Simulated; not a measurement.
# Simulated STM of Pd(111)-c(4x2)-Ce surface alloy, part 2 of 3

Wanted: filled- and empty-state images of Pd(111)-c(4x2)-Ce surface alloy.

Plane-wave DFT, PBE-D3(BJ), built-in PAW (the session's first sound run).

So far, work function, upper face (eV): step 2 (relaxing the slab) 3.65.

**3. Images and spectra**

This step: plane-wave DFT, PBE-D3(BJ), built-in PAW; Tersoff-Hamann images.

In the Tersoff-Hamann model the current follows the density of the states between the Fermi level and the bias, at the tip's place. That density is a faint tail, so the mesh is dense, empty bands are added and converged tightly, and narrow windows give the spectrum.

input.yaml

```yaml
crystal:
  lattice:
    - [5.5012907576, 0.0, 0.0]
    - [0.0, 4.7642575497, 0.0]
    - [0.0, 0.0, 25.0776776414]
  atoms:
    - { symbol: Pd, position: [0.0, 0.0, 0.3389468563] }
    - { symbol: Pd, position: [0.25, 0.5, 0.3389468563] }
    - { symbol: Pd, position: [0.5, 0.0, 0.3389468563] }
    - { symbol: Pd, position: [0.75, 0.5, 0.3389468563] }
    - { symbol: Pd, position: [0.0, 0.66666667, 0.4285042938] }
    - { symbol: Pd, position: [0.25, 0.16666667, 0.4285042938] }
    - { symbol: Pd, position: [0.5, 0.66666667, 0.4285042938] }
    - { symbol: Pd, position: [0.75, 0.16666667, 0.4285042938] }
    - { symbol: Pd, position: [-0.0022205439, 0.3357280436, 0.5193535284] }
    - { symbol: Pd, position: [0.25, 0.8329985591, 0.5185396635] }
    - { symbol: Pd, position: [0.5022205439, 0.3357280436, 0.5193535284] }
    - { symbol: Pd, position: [0.75, 0.8326184804, 0.5199953907] }
    - { symbol: Pd, position: [0.0013702561, 0.001179524, 0.6096011878] }
    - { symbol: Pd, position: [0.25, 0.5042795055, 0.6097424154] }
    - { symbol: Pd, position: [0.4986297439, 0.001179524, 0.6096011878] }
    - { symbol: Ce, position: [0.75, 0.4965419746, 0.6223725927] }
kpoints:
  mp_grid: { grid: [12, 12, 1] }
hamiltonian:
  xc: pbe
  dispersion: d3bj
scf:
  occupations: { method: fermi_dirac, width: 0.05 }
  convergence: { dr2_threshold: 1.0e-09 }
  n_extra_bands: 31
efield:
  axis: 3
  dipole_correction: true
  ramp_position: 0.97
  ramp_width: 0.06
output:
  band_densities:
    - { e_range: [-0.2, 0] }
    - { e_range: [-0.7, 0] }
    - { e_range: [-1.5, 0] }
    - { e_range: [0, 0.2] }
    - { e_range: [0, 0.7] }
    - { e_range: [0, 1.5] }
    - { e_range: [-2.0, -1.8] }
    - { e_range: [-1.8, -1.6] }
    - { e_range: [-1.6, -1.4] }
    - { e_range: [-1.4, -1.2] }
    - { e_range: [-1.2, -1.0] }
    - { e_range: [-1.0, -0.8] }
    - { e_range: [-0.8, -0.6] }
    - { e_range: [-0.6, -0.4] }
    - { e_range: [-0.4, -0.2] }
    - { e_range: [0.2, 0.4] }
    - { e_range: [0.4, 0.6] }
    - { e_range: [0.6, 0.8] }
    - { e_range: [0.8, 1.0] }
    - { e_range: [1.0, 1.2] }
    - { e_range: [1.2, 1.4] }
    - { e_range: [1.4, 1.6] }
    - { e_range: [1.6, 1.8] }
    - { e_range: [1.8, 2.0] }
  band_residual_tolerance: 0.0001
  dos: { projected: true, e_range: [-5, 4] }
  write_potential: true
  write_density: true
  volumetric_format: npy
```

Launch:

```sh
$ dft run input.yaml --threads 4 --pin off --max-ram 6144MiB --backend cpu --events-out ev --progress --plain --runs-dir out
```

Numbers of over 12 decimals in the logs are rounded to 6 here.

Output:

```text
Ce: projections on atomic orbitals take those of the free atom [Kr 4d10] 4f1 5s2 5p6 5d1 6s2, of charge +0.00 (hamiltonian.pseudopotentials.projection_atoms); the dataset's partial waves leave at most 1.4e-5 of an orbital's norm unspanned inside its sphere
[...]
Crystal: 16 atoms, lattice volume = 657.275 Å³
Basis set: ecut = 420 eV, 12803 PW (Γ)
Bands: 172, of which v1, the nominal top of the filled ones, is band 141 counted from 1 (140 counted from 0)
Symmetry: 2 space group operations
[...]
k-points: 49 of 144 (time reversal used)
[...]
SCF iter   1: F=—  HF=-111175.729996 eV  |F-HF|=—  |Δ(HF+E_count)|=         —  Δρ=1.47e-2  dr2=9.68e0  ethr=1.77e-3  p=0.257 e·Å  D=7.07e-2 V/Å  ΔV_dip=-1.77 eV  dr2_dipole=2.15e0  V_vac-E_F(+/−)=3.28/5.05 eV  ⟨swp⟩=7.4  Hψ=33744  notcnv=0  defer=465
[...]
SCF iter  17: F=-111175.581133 eV  HF=-111175.581133 eV  |F-HF|=1.05e-9  |Δ(HF+E_count)|=  8.00e-10  Δρ=9.85e-8  dr2=1.35e-10  ethr=1.00e-12  p=0.235 e·Å  D=6.47e-2 V/Å  ΔV_dip=-1.62 eV  dr2_dipole=3.62e-12  V_vac-E_F(+/−)=3.64/5.26 eV  ⟨swp⟩=18.5  Hψ=28941  notcnv=0
SCF 1 converged in 17 iterations: F = -111175.581133 eV  dr2 = 1.35e-10
[...]
NSCF: frozen V_eff on 14 k-points
efield: sawtooth ramp at fractional position 0.9700 (kept from the solve that this one continues, or follows in the run), width 0.0600; the density the first Hamiltonian is built on has a dipole p = 0.235 e·Å; the dipole correction subtracts the counter field D = 6.47e-2 V/Å, which shifts the + side's vacuum level by -1.62 eV against the − side's; the planar-averaged density in the ramp window peaks in size at 1.8e-6 e/Å³
WARN: The input density's exchange-correlation potential varies sharply where the density is thin. Do not read a vacuum level from v_tot or v_xc, or from such a field of the output density. On a cell that repeats whose density bears no net charge and no dipole along the vacuum's axis use v_es (v_loc + v_h of the components); under efield.dipole_correction with no amplitude use v_es + v_field, which holds any external [...]
SCF converged after 17 iterations
Free energy (F): -111175.581133 eV
[...]
Internal energy: -111175.366179 eV  (E = F + TS)
E sigma→0 (E₀):  -111175.473656 eV
Entropy (-TS):   -0.214955 eV (-13.435 meV/atom)
Fermi energy:    4.617676 eV
Dipole field:    D = 0.064697 V/Å  (p = 0.235000 e·Å, saw-weighted, corrected)
Work function:   Φ+ = 3.6415 eV   Φ− = 5.2639 eV
[...]
--- Band table (eV; the first three rows and the last of 49) ---
  k-point 0: bands = [... 137 lower, 4.4875, 4.6560, 4.7203, 4.7456, 4.7657, 4.9066, 4.9070, 4.9560, ... 27 higher]
  k-point 1: bands = [... 137 lower, 4.5853, 4.6057, 4.7225, 4.7284, 4.7430, 4.8969, 4.9103, 4.9272, ... 27 higher]
  k-point 2: bands = [... 137 lower, 4.4911, 4.6113, 4.6553, 4.7333, 4.7640, 4.8233, 4.9052, 4.9263, ... 27 higher]
  k-point 48: bands = [... 137 lower, 4.4227, 4.4388, 4.4692, 4.7731, 4.7921, 4.8227, 4.8725, 4.9907, ... 27 higher]
--- Band densities, each state counted as filled ---
  window                                       electrons  max residual (eV)  cut levels
  e_range: [-0.2, 0]                            6.208333             4.0e-6           0
  e_range: [-0.7, 0]                           21.222222             4.0e-6           0
  e_range: [-1.5, 0]                           45.291667             4.0e-6           0
  e_range: [0, 0.2]                             4.097222             1.2e-5           0
  e_range: [0, 0.7]                            19.833333             4.1e-5           0
  e_range: [0, 1.5]                            24.875000             4.1e-5           0
  e_range: [-2, -1.8]                           5.236111             1.4e-6           0
  e_range: [-1.8, -1.6]                         6.916667             1.9e-6           0
  e_range: [-1.6, -1.4]                         5.555556             1.7e-6           0
  e_range: [-1.4, -1.2]                         5.763889             1.4e-6           0
  e_range: [-1.2, -1]                           6.375000             1.2e-6           0
  e_range: [-1, -0.8]                           5.902778             1.2e-6           0
  e_range: [-0.8, -0.6]                         5.847222             1.9e-6           0
  e_range: [-0.6, -0.4]                         4.916667             1.8e-6           0
  e_range: [-0.4, -0.2]                         7.361111             2.0e-6           0
  e_range: [0.2, 0.4]                           7.208333             1.5e-5           0
  e_range: [0.4, 0.6]                           6.875000             3.7e-5           0
  e_range: [0.6, 0.8]                           2.569444             4.1e-5           0
  e_range: [0.8, 1]                             0.930556             1.8e-5           0
  e_range: [1, 1.2]                             1.347222             3.1e-5           0
  e_range: [1.2, 1.4]                           1.305556             3.6e-5           0
  e_range: [1.4, 1.6]                           1.083333             3.7e-5           0
  e_range: [1.6, 1.8]                           1.138889             3.2e-5           0
  e_range: [1.8, 2]                             1.250000             3.0e-5           0
```

Run time: 3.1 min. Hardware: 4 threads of INTEL XEON PLATINUM 8581C at 2.10GHz (Emerald Rapids), shared host; peak memory 4.7 GiB.

In the SCF lines HF is the Harris–Foulkes energy and dr2 the Hartree energy of the density residual, in eV; the loop may stop once dr2 is under the threshold and the program's other checks hold. Hψ counts applications of the Hamiltonian.

Numbers from this step:

- energy at zero smearing: -111175.4737 eV
- work function, upper face: 3.641 eV
- work function, lower face: 5.264 eV
- dipole along the normal: 0.2350 e·Å
- decay constant at -0.2 V: 0.9897 Å⁻¹
- decay constant at -0.7 V: 1.029 Å⁻¹
- decay constant at -1.5 V: 1.068 Å⁻¹
- decay constant at +0.2 V: 1.003 Å⁻¹
- decay constant at +0.7 V: 0.9367 Å⁻¹
- decay constant at +1.5 V: 0.8644 Å⁻¹
- step between the vacuum levels: -1.622 eV

Tip height over the top atom over a1 and a2. Constant current at the density 1.063e-04 e/Å^3, sample bias +0.2 V.

Ten even steps from '_' (2.35 Å) to '@' (3.19 Å):
```
%%%%@@@@@@@@@@@@@@%%%%%%####******####%%
%%%%@@@@@@@@@@@@@@%%%%%%##**********##%%
%%%%@@@@@@@@@@@@@@%%%%##****++++++****##
%%%%@@@@@@@@@@@@@@%%%%##**++======++**##
##%%@@@@@@@@@@@@@@%%##**++==--::--==++**
##%%@@@@@@@@@@@@@@%%##**==--......--==**
##%%@@@@@@@@@@@@@@%%##++==::______::==++
##%%@@@@@@@@@@@@@@%%##++--..______..--++
##%%@@@@@@@@@@@@@@%%##++--..______..--++
##%%@@@@@@@@@@@@@@%%##**==::......::==**
##%%@@@@@@@@@@@@@@%%##**++==::::::==++**
%%%%@@@@@@@@@@@@@@%%%%##**++==--==++**##
%%%%@@@@@@@@@@@@@@%%%%##****++++++****##
%%%%@@@@@@@@@@@@@@%%%%%%##****++****##%%
%%@@@@@@@@@@@@@@@@@@%%%%####******####%%
%%@@@@@@@@@@@@@@@@@@%%%%####******####%%
```
Columns: a1 from 0 to 0.95; rows upwards: a2 from 0 to 0.938.

Tip height over the top atom over a1 and a2. Constant current at the density 1.299e-05 e/Å^3, sample bias +0.7 V.

Ten even steps from '0' (4.990 Å) to '9' (5.011 Å):
```
76432223467889999988
65432123456788888887
54321112345677777776
54321112345566666665
43211011234455555554
32210001223445555544
32110001123345555543
32100000123345555543
32100000123345555543
32100000123455666554
43210001234556666655
53210001235667777766
64321112346778888877
65422122456889999988
76432223467899999998
76432223467899999998
```
Columns: a1 from 0 to 0.95; rows upwards: a2 from 0 to 0.938.

Tip height over the top atom over a1 and a2. Constant current at the density 4.639e-05 e/Å^3, sample bias +1.5 V.

Values in Å, 12 rows by 16 columns, each cell a mean:
```
5.013 5.005 4.999 4.994 4.991 4.994 5.000 5.007 5.015 5.022 5.027 5.031 5.032 5.030 5.027 5.021
5.011 5.006 5.001 4.997 4.996 4.998 5.001 5.007 5.012 5.017 5.020 5.022 5.023 5.022 5.020 5.016
5.007 5.004 5.002 5.000 4.999 5.000 5.002 5.004 5.007 5.009 5.009 5.010 5.010 5.010 5.009 5.009
5.000 5.001 5.002 5.002 5.002 5.002 5.002 5.001 4.999 4.997 4.994 4.992 4.991 4.993 4.995 4.997
4.993 4.997 5.000 5.001 5.002 5.001 5.000 4.997 4.992 4.988 4.983 4.980 4.979 4.981 4.984 4.988
4.989 4.994 4.997 4.999 5.000 4.999 4.997 4.993 4.987 4.982 4.977 4.974 4.972 4.974 4.978 4.983
4.987 4.991 4.994 4.995 4.996 4.995 4.993 4.991 4.986 4.982 4.978 4.975 4.974 4.975 4.979 4.982
4.989 4.991 4.992 4.992 4.992 4.992 4.992 4.991 4.989 4.987 4.986 4.984 4.984 4.985 4.986 4.987
4.994 4.992 4.990 4.989 4.989 4.989 4.990 4.993 4.995 4.997 4.998 4.998 4.999 4.998 4.998 4.996
5.002 4.996 4.991 4.987 4.986 4.988 4.992 4.997 5.004 5.009 5.013 5.016 5.017 5.016 5.013 5.008
5.008 5.000 4.993 4.988 4.986 4.988 4.994 5.001 5.010 5.018 5.024 5.027 5.028 5.027 5.023 5.017
5.011 5.003 4.995 4.989 4.988 4.990 4.996 5.004 5.014 5.023 5.029 5.033 5.034 5.032 5.028 5.021
```
Columns: a1 from 0 to 0.95; rows upwards: a2 from 0 to 0.938.

Tip height over the top atom over a1 and a2. Constant current at the density 5.265e-04 e/Å^3, sample bias -1.5 V.

Ten even steps from '_' (2.67 Å) to '@' (3.10 Å):
```
@@@@%%%%%%%%%%%%%%@@@@%%%%%%######%%%%%%
%%%%%%%%%%%%%%%%%%%%%%%%%%##########%%%%
%%%%%%%%%%%%%%%%%%%%%%%%####******####%%
%%%%%%%%%%%%%%%%%%%%%%##****++++++****##
##%%%%@@@@@@@@@@%%%%##**++====--====++**
##%%%%@@@@@@@@@@%%%%##**==--::::::--==**
##%%@@@@@@@@@@@@@@%%##++==::..__..::==++
##%%%%@@@@@@@@@@%%%%##++--::______::--++
**%%%%@@@@@@@@@@%%%%**++==::..__..::==++
####%%@@@@@@@@@@%%####++==--::..::--==++
##%%%%%%%%%%%%%%%%%%##**++==------==++**
##%%%%%%%%%%%%%%%%%%####**++++++++++**##
%%%%%%%%%%%%%%%%%%%%%%######******######
%%%%%%%%%%%%%%%%%%%%%%%%%%##########%%%%
@@%%%%%%%%%%%%%%%%%%@@%%%%%%######%%%%%%
@@@@%%%%%%%%%%%%%%@@@@@@%%%%%%%%%%%%%%@@
```
Columns: a1 from 0 to 0.95; rows upwards: a2 from 0 to 0.938.

Density over a1 and a2. Constant height 5 Å over the top atom, sample bias +0.2 V.

Ten even steps from '_' (1.04 × 1e-6 e/Å³) to '@' (2.59 × 1e-6 e/Å³):
```
**##%%@@@@@@@@@@%%##**++==----------==++
**##%%@@@@@@@@@@%%##**++==----::----==++
**##%%@@@@@@@@@@%%##**++==--::::::--==++
++##%%%%@@@@@@%%%%##++==--::......::--==
++**##%%@@@@@@%%##**++==::..........::==
++**##%%@@@@@@%%##**++--::..______..::--
==**##%%%%@@%%%%##**==--::..______..::--
==**##%%%%@@%%%%##**==--..__________..--
==**##%%@@@@@@%%##**==--::__________::--
==**##%%@@@@@@%%##**==--::..______..::--
++**##%%@@@@@@%%##**++--::....__....::--
++**%%%%@@@@@@%%%%**++==--::......::--==
**##%%@@@@@@@@@@%%##**==--::::::::::--==
**##%%@@@@@@@@@@%%##**++==--::::::--==++
**##%%@@@@@@@@@@%%##**++==----------==++
**##%%@@@@@@@@@@%%##**++====------====++
```
Columns: a1 from 0 to 0.95; rows upwards: a2 from 0 to 0.938.

The local density of states 4 A over the top atom by energy, zero at the Fermi level; values in e/(Å³ eV):

| energy (eV) | mean over the cell | over Ce (atom 16) | over Pd (atom 13) |
| --- | --- | --- | --- |
| -1.90 | 1.6e-5 | 1.4e-5 | 1.8e-5 |
| -1.70 | 2.0e-5 | 1.9e-5 | 2.2e-5 |
| -1.50 | 1.3e-5 | 1.4e-5 | 1.2e-5 |
| -1.30 | 2.7e-5 | 2.1e-5 | 3.0e-5 |
| -1.10 | 2.5e-5 | 1.6e-5 | 2.9e-5 |
| -0.90 | 4.4e-5 | 3.0e-5 | 4.7e-5 |
| -0.70 | 4.7e-5 | 3.6e-5 | 5.0e-5 |
| -0.50 | 4.0e-5 | 3.5e-5 | 4.2e-5 |
| -0.30 | 5.8e-5 | 4.2e-5 | 6.1e-5 |
| -0.10 | 7.1e-5 | 4.4e-5 | 7.6e-5 |
| 0.10 | 7.5e-5 | 3.2e-5 | 8.4e-5 |
| 0.30 | 9.3e-5 | 1.2e-4 | 9.7e-5 |
| 0.50 | 1.1e-4 | 1.5e-4 | 1.0e-4 |
| 0.70 | 3.0e-4 | 2.8e-4 | 3.0e-4 |
| 0.90 | 1.1e-4 | 8.6e-5 | 1.2e-4 |
| 1.10 | 1.7e-4 | 1.1e-4 | 2.0e-4 |
| 1.30 | 3.0e-4 | 3.2e-4 | 2.9e-4 |
| 1.50 | 3.8e-4 | 4.5e-4 | 3.5e-4 |
| 1.70 | 2.8e-4 | 3.4e-4 | 2.7e-4 |
| 1.90 | 4.2e-4 | 5.4e-4 | 4.4e-4 |

States from 0 to 1.5 eV. The planar mean of the window's density by height over the top atom:

| height over the top atom (Å) | planar mean of the window's density (e/Å³) |
| --- | --- |
| 1.50 | 0.0181 |
| 1.75 | 0.0118 |
| 2.00 | 0.00781 |
| 2.25 | 0.00515 |
| 2.50 | 0.00339 |
| 2.75 | 0.00224 |
| 3.00 | 0.00147 |
| 3.25 | 9.7e-4 |
| 3.50 | 6.3e-4 |
| 3.75 | 4.1e-4 |
| 4.00 | 2.7e-4 |
| 4.25 | 1.7e-4 |
| 4.50 | 1.1e-4 |
| 4.75 | 7.2e-5 |
| 5.00 | 4.6e-5 |
| 5.25 | 3.0e-5 |
| 5.50 | 1.9e-5 |
| 5.75 | 1.2e-5 |
| 6.00 | 7.9e-6 |
| 6.25 | 5.1e-6 |
| 6.50 | 3.3e-6 |
| 6.75 | 2.1e-6 |
| 7.00 | 1.4e-6 |
| 7.25 | 8.8e-7 |

Projected DOS per atom over height of the atomic layer and energy from the Fermi level. Layers: Pd4 Pd4 Pd4 CePd3 from below.

Ten even steps from '0' (0.0 states/eV) to '9' (7.1 states/eV), each cell a mean:
```
0000
0000
0000
0000
0000
0000
0000
0000
0009
2211
3320
3221
3222
3122
3212
3332
2333
1122
1222
2322
1332
0221
```
Columns: height of the atomic layer (Å) from 8.5 to 15.4; rows upwards: energy from the Fermi level (eV) from -4.97 to 3.92.

Band density in the ca plane at fractional y = 0.497, with atoms of Pd and Ce within 0.2 Å of it.

Ten steps, logarithmic in the rise over the least value, from '0' (0.00 Å⁻³) to '9' (0.32 Å⁻³), each cell a mean:
```
12333213566412455321111221000000000000000000
35776412343211244211234421000000000000000000
47999621121100122111257753100000000000000000
57999730010000011100368874200000000000000000
47999621221100122111257753100000000000000000
35676412444211244211233421000000000000000000
12333113566412455321111221000000000000000000
11222113567522465421001121100000000000000000
24555312455311344321011222100000000000000000
46888521332100122211232322110000000000000000
47999730111000011001355322110000000000000000
47999730111000011101355322110000000000000000
46888521332100122210232322110000000000000000
24555313455311344321011222100000000000000000
11222113567522465421001121100000000000000000
```
Columns run along c (16.0 Å, from fractional 0.30 to 0.94 of the cell), rows up along a (5.5 Å). Atoms in or near the plane, at fractional coordinates: Pd at (0.34, 0.25), Pd at (0.34, 0.75), Pd at (0.61, 0.25), Ce at (0.62, 0.75).

Band density in the ca plane at fractional y = 0.497, with atoms of Pd and Ce within 0.2 Å of it.

Ten steps, logarithmic in the rise over the least value, from '0' (0.0 Å⁻³) to '9' (1.1 Å⁻³), each cell a mean:
```
22333113555312455321111211000000000000000000
35676412333211233221223421000000000000000000
57999631111100111111246652000000000000000000
58999741011000011111258863100000000000000000
57898631121100122111246652000000000000000000
35676412343211243221223321000000000000000000
22333113555412455421111211000000000000000000
12222113566412455421101111100000000000000000
24554312444311344321111221100000000000000000
46887521222100222211343432100000000000000000
58999741011000011002566532100000000000000000
58999741111000011102566532100000000000000000
46887521222100222211343432100000000000000000
23454212444311344321111221100000000000000000
12221113566412456421101111100000000000000000
```
Columns run along c (16.0 Å, from fractional 0.30 to 0.94 of the cell), rows up along a (5.5 Å). Atoms in or near the plane, at fractional coordinates: Pd at (0.34, 0.25), Pd at (0.34, 0.75), Pd at (0.61, 0.25), Ce at (0.62, 0.75).

Band density in the ca plane at fractional y = 0.497, with atoms of Pd and Ce within 0.2 Å of it.

Ten steps, logarithmic in the rise over the least value, from '0' (0.0 Å⁻³) to '9' (2.1 Å⁻³), each cell a mean:
```
23333213555323455432111221000000000000000000
35676422343212344322223431000000000000000000
47999631122101122211246652000000000000000000
58999731011000111111257753100000000000000000
47999631122101222211246642000000000000000000
35676422343212344322223431000000000000000000
23333213555323456432111221000000000000000000
22222113565323566531111221100000000000000000
34555312444322455421122332100000000000000000
46888521233211233212554543110000000000000000
58999731111100111114787753210000000000000000
57999731111100111114787753210000000000000000
46888521233211233212454543110000000000000000
34554312454322455421122332100000000000000000
22222113565323566531111221100000000000000000
```
Columns run along c (16.0 Å, from fractional 0.30 to 0.94 of the cell), rows up along a (5.5 Å). Atoms in or near the plane, at fractional coordinates: Pd at (0.34, 0.25), Pd at (0.34, 0.75), Pd at (0.61, 0.25), Ce at (0.62, 0.75).

By hand: a state at energy E under a flat barrier decays with κ = 0.512 √(barrier in eV) Å⁻¹. For the window at +0.2 V the mean barrier is 3.64 − (+0.10) = 3.54 eV, so κ = 0.96 Å⁻¹ for states at the zone centre; the fit gives 1.00 Å⁻¹. It is larger, as for states with momentum along the surface, which decay faster.

Over the biases and setpoints the corrugation runs from 0.020 to 0.92 Å.

(Part 2 of 3 ends here.)

[Logs are printed without paths, hosts, clocks, repeated set-up lines and the standing remarks that a program may print on its own settings, such as how far it seeks lower states.]

[Hosts, paths, dates, database ids (printed as entryN), source tags and the programs' standing remarks are cut or masked in the printed files.]
